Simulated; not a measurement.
# Calculated records

**Lattice dynamics of SnCl2 (model cell, started as CdI2 type)**

Symmetry: P-3m1, No. 164, trigonal system. The conventional cell has a = 4.204 Å, b = 4.204 Å, c = 6.187 Å, α = 90.00°, β = 90.00°, γ = 120.00°. Nearest to Sn lie 6 Cl at 2.85 Å. Nearest to Cl lie 3 Sn at 2.85 Å. Farther neighbours and most contacts between anions are not listed.

```xyz
3
Lattice="4.2045 0.0000 0.0000 -2.1022 3.6412 0.0000 0.0000 0.0000 6.1866" Properties=species:S:1:pos:R:3 pbc="T T T"
Sn    0.0000    0.0000    0.0000
Cl    0.0000    2.4275    1.4867
Cl    2.1022    1.2137    4.6999
```

| Item | Value |
| --- | --- |
| method | DFT PBEsol, scalar-relativistic, plane waves, PAW |
| program | unnamed code |
| settings of one run | cutoff 420 eV, 9×9×4 k-mesh, 3×3×2 q-mesh, fixed occupations |
| cost | 5 runs, 9.3 min in all on 4 threads of Arm Neoverse V1, shared host (the runs of this entry) |
| notes | The structure was built from a prototype and need not be the compound’s stable phase. The program’s warnings: phonon interpolation lacks quadrupole term, rigid motions above zero and vibrations at or below zero. The program warns that the interpolation holds no quadrupole term, so branches close to Γ can be off in this crystal. Spin-orbit coupling is left out, which can matter for the heavy elements here. The starting cell was built on a prototype and not taken from a measurement, so the phase need not exist. With the macroscopic field of the longitudinal modes the top of the zone-centre spectrum lies at 218 cm⁻¹, against 182 cm⁻¹ without it. These are harmonic frequencies at zero temperature: anharmonic shifts, linewidths and thermal expansion are left out. |
| space group after relaxation (within 0.01 Å) | P-3m1 |
| volume per atom | 31.6 Å³ |
| gap on the k-mesh | 2.04 eV |
| highest optical mode at the zone centre (no LO-TO term) | 182 cm⁻¹ |
| top of the zone-centre spectrum with the field | 218 cm⁻¹ |
| lowest optical zone-centre mode | 57.2 cm⁻¹ |
| mean high-frequency dielectric constant | 4.13 |
| mean static dielectric constant | 46.7 |
| largest Born charge (third of the trace) | 3.29 e |
| lowest mode on the q mesh (acoustic modes at Γ apart) | -73.5 cm⁻¹ |
| highest frequency on the path or at a solved wavevector | 218 cm⁻¹ |
| imaginary modes on the 3×3×2 q mesh | yes |

Modes are clearly imaginary (beyond 10i cm⁻¹) at 4 of the 6 irreducible wavevectors, most at q = (0.333, 0.333, 0) (73.5i cm⁻¹), so this structure is not a minimum of the energy. Without the field, the optical modes at Γ span 57 to 182 cm⁻¹.

[Logs are printed without paths, hosts, clocks, repeated set-up lines and the standing remarks that a program may print on its own settings, such as how far it seeks lower states.]

[Hosts, paths, dates, database ids (printed as entryN), source tags and the programs' standing remarks are cut or masked in the printed files.]
